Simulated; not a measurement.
# Linear and quadratic Stark coefficients of the band gap in a hypothetical 2H-MoOSe monolayer

A plane of molybdenum between one of oxygen and one of selenium has two unlike faces, so a field along its normal can raise or lower the band gap according to its sign. A device designer would ask how far a gate can tune the gap. The linear coefficient also bears on how far apart the electron and hole states sit across the layer, though only through the screening. The compound treated here is hypothetical: its structure was built on a known type and relaxed in the computer.

## From the field to the gap

We start from the one-electron equation $H_0\phi_n=\varepsilon_n\phi_n$. A field $F$ along $z$ gives an electron the energy $eFz$, and the charge it induces adds a potential of its own. Through second order the total perturbation is $FU_1+F^2U_2$. We write

$$
(H_0+FU_1+F^2U_2)(\phi_n+F\phi_n^{(1)}+\dots)=(\varepsilon_n+F\varepsilon_n^{(1)}+F^2\varepsilon_n^{(2)}+\dots)(\phi_n+F\phi_n^{(1)}+\dots)
$$

and collect powers of $F$. The first-order terms, projected on $\phi_n$ and on another state $\phi_m$, give

$$
\varepsilon_n^{(1)}=\langle n|U_1|n\rangle,\qquad
\langle m|\phi_n^{(1)}\rangle=\frac{\langle m|U_1|n\rangle}{\varepsilon_n-\varepsilon_m}.
$$

The second-order terms, projected on $\phi_n$, give

$$
\varepsilon_n^{(2)}=\langle n|U_2|n\rangle+\sum_{m\neq n}\frac{|\langle m|U_1|n\rangle|^2}{\varepsilon_n-\varepsilon_m}.
$$

The perturbation has the period of the lattice, so only states of equal in-plane wave vector mix. We assume that the edges are not degenerate with states they mix with, and that they keep their places in the zone.

The next approximation replaces the screening by one number, $U_1=ez/\varepsilon_{\rm eff}$ plus a constant. Subtracting the valence edge (v) from the conduction edge (c) gives

$$
E_g=E_0+aF+bF^2,\qquad a=\frac{e(\bar z_c-\bar z_v)}{\varepsilon_{\rm eff}},\qquad b=\varepsilon_c^{(2)}-\varepsilon_v^{(2)}.
$$

Thus $|a|$ in eV per V/Å is a length in Å, the screened separation of the two centres. In a layer with an inversion centre or a mirror plane parallel to its faces, reversing $F$ cannot change the gap, and $a$ vanishes.

Division by $F$ turns the law into a straight line:

$$
Y=\frac{E_g-E_0}{F}=a+bF.
$$

## Fitting the line

Setting the derivatives of $\sum(Y_i-a-bF_i)^2$ with respect to $a$ and $b$ to zero gives $a=\bar Y-b\bar F$ and $b=S_{xy}/S_{xx}$. Here $S_{xx}=\sum u_i^2$ and $S_{xy}=\sum u_iw_i$, with $u=F-\bar F$ and $w=Y-\bar Y$.

| quantity | symbol | value | unit | origin |
| --- | --- | --- | --- | --- |
| gap without field | $E_0$ | 0.8888 | eV | computed [1] |
| withheld field, as in the vacuum outside | $F^*$ | 0.25 | V/Å | setting of the series |
| distance between the outermost atomic planes | $t$ | 2.889 | Å | computed [1] |

[1] Computed: unnamed code, plane-wave DFT, PBE-D3(BJ), built-in PAW.

The fields are those in the vacuum outside the layer, and the atoms are held at their zero-field places. For the row at 0.15 V/Å, for example, $Y=(0.8777-0.8888)/0.15=-0.074$ e Å.

Fitted rows; u = F less its mean, w = Y less its mean; the sums of the last two columns are S_xx and S_xy (computed: unnamed code, plane-wave DFT, PBE-D3(BJ), built-in PAW):

| E_g (eV) | F (V/Å) | Y (e Å) | u | w | u² | u·w |
| --- | --- | --- | --- | --- | --- | --- |
| 0.9077 | −0.25 | −0.076 | −0.225 | −0.0020 | 0.050625 | 0.00045000 |
| 0.8910 | −0.03 | −0.073 | −0.005 | 0.0010 | 0.000025 | −0.00000500 |
| 0.8866 | 0.03 | −0.073 | 0.055 | 0.0010 | 0.003025 | 0.00005500 |
| 0.8777 | 0.15 | −0.074 | 0.175 | 0.0000 | 0.030625 | 0.00000000 |
| sum | −0.10 | −0.296 |  |  | 0.084300 | 0.00050000 |
| mean | −0.025 | −0.0740 |  |  |  |  |

The slope and intercept are

$$
b=\frac{5.0000\times10^{-4}}{0.084300}=0.00593\ \text{e Å}^2/\text{V},
$$

$$
a=-0.0740-0.00593\times(-0.025)=-0.0739\ \text{e Å}.
$$

Residuals of the line, Y less (intercept + slope × F) (arithmetic):

| F | Y | line | residual |
| --- | --- | --- | --- |
| −0.25 | −0.076 | −0.0754 | −0.0006 |
| −0.03 | −0.073 | −0.0741 | 0.0011 |
| 0.03 | −0.073 | −0.0737 | 0.0007 |
| 0.15 | −0.074 | −0.0730 | −0.0010 |

Squaring the four residuals, adding them, dividing by $n-2=2$ and taking the root gives the scatter $s=0.0012$ e Å.

The residuals suggest a bend, but it comes from rounding: with more digits kept, the computed rows lie closely on a straight line. Rounding can alter a difference of two gaps by 0.1 meV, which at 0.03 V/Å becomes about 0.003 e Å in $Y$, more than either residual of the inner rows. A straight line can pass through all four rows within their rounding.

## The withheld field

The two-term law predicts

$$
E^*=0.8888+0.25\times(-0.0739+0.00593\times0.25)=0.871\ \text{eV},
$$

and the linear term alone gives

$$
E^*_{\rm lin}=0.8888+(-0.0739)\times0.25=0.870\ \text{eV}.
$$

This is an extrapolation, since the highest fitted field is 0.15 V/Å. If each $Y_i$ has an independent error $s$, the mean has variance $s^2/n$. The slope, $b=\sum u_iY_i/S_{xx}$, has variance $s^2/S_{xx}$, and the two errors are uncorrelated because $\sum u_i=0$. Adding the scatter of a new row gives

$$
\sigma_{\rm pred}=s\sqrt{1+\frac1n+\frac{(F^*-\bar F)^2}{S_{xx}}}
=0.0012\sqrt{1+\frac14+\frac{0.2750^2}{0.084300}}=0.0018\ \text{e Å}.
$$

Multiplied by the field, this is about half a meV in the gap. It is a guide only, because the scatter of computed rows is rounding and misfit, not random error.

Two further numbers help to read $a$. Its share of the distance between the outermost atomic planes is

$$
\frac{|a|/e}{t}=\frac{0.0739}{2.889}=0.026,
$$

and, since 1 V/nm is 0.1 V/Å, the tuning at small field is

$$
\frac{dE_g}{dF}=-0.0739\times0.1\times10^3=-7.39\ \text{meV per V/nm}.
$$

| step | symbol | value | unit |
| --- | --- | --- | --- |
| slope, the quadratic coefficient | $b$ | 0.00593 | e Å²/V |
| intercept, the linear coefficient | $a$ | −0.0739 | e Å |
| scatter about the line | $s$ | 0.0012 | e Å |
| predicted gap, linear and quadratic terms | $E^*$ | 0.871 | eV |
| predicted gap, linear term alone | $E^*_{\rm lin}$ | 0.870 | eV |
| standard error of Y at the withheld field | $\sigma_{\rm pred}$ | 0.0018 | e Å |
| effective separation as a share of the thickness | $∣a∣/t$ | 0.026 | – |
| tuning of the gap per V/nm at small field | $dE_g/dF$ | −7.39 | meV per V/nm |

| quantity | this estimate | held against | unit | estimate less reference |
| --- | --- | --- | --- | --- |
| gap at 0.25 V/Å, two terms | 0.871 | 0.870 (a) | eV | +0.0010 |
| the same, linear term alone | 0.870 | 0.870 (a) | eV | 0 |

(a) Full calculation of the withheld field, by the program, plane-wave DFT, PBE-D3(BJ), built-in PAW.

## What the agreement says of this layer

The reference is a full calculation at the withheld field, at the same PBE-D3(BJ) level as the fitted rows. It therefore tests the expansion in $F$, not the functional. Most of the predicted gap is simply $E_0$; the real test is the shift, a fall of nearly 20 meV, which both forms reproduce to about 1 meV or better. This is agreement. The two forms differ by only about 0.4 meV and happen to round to different last digits.

The linear coefficient is well determined. Within the model of one screening number, its negative sign places the centre of the conduction-edge state at lower $z$ than that of the valence-edge state. Its small size could come from close centres or from strong screening. The full calculations show that the screening is strong: the induced dipole takes away the potential drop that the applied field would make over about 4.6 Å, more than the distance between the outermost atomic planes. The small coefficient therefore does not show that the two centres lie close together. It fixes only their screened separation, and the true distance may be many times larger.

The quadratic coefficient is small. Its standard error, $s/\sqrt{S_{xx}}$, is about 0.004 e Å²/V, so the rounded rows alone fix it poorly. The full calculations, read with more digits, show a smooth positive curvature of about 0.005 e Å²/V, so the sign is real: the gap rises by about 19 meV at −0.25 V/Å and falls by slightly less at +0.25 V/Å. The second-order shifts of the two edges are therefore small or nearly cancel; the sign of $b$ does not by itself single out a mechanism.

For a gate, the useful result is the weak tuning, with the field understood as the displacement field divided by $\varepsilon_0$. PBE understates the gap itself, while its change with field is sounder. The law would fail if another valley became the band edge, which would put a kink in $E_g(F)$. Spin–orbit coupling, left out here, could also change which valley forms the edge, and in a static field the ions would move and alter the response.

Measured cost of this study's runs, whether or not they are used above (PBE-D3(BJ), MoSeO, 3 atoms, k-mesh 18×18×1, cutoff 420 eV), all on 2 threads of Arm Neoverse N1, shared host:

| run | runs | wall time |
| --- | --- | --- |
| SCF, bands and DOS | 2 | 64 s each |
| SCF and bands | 4 | 43 to 51 s each |
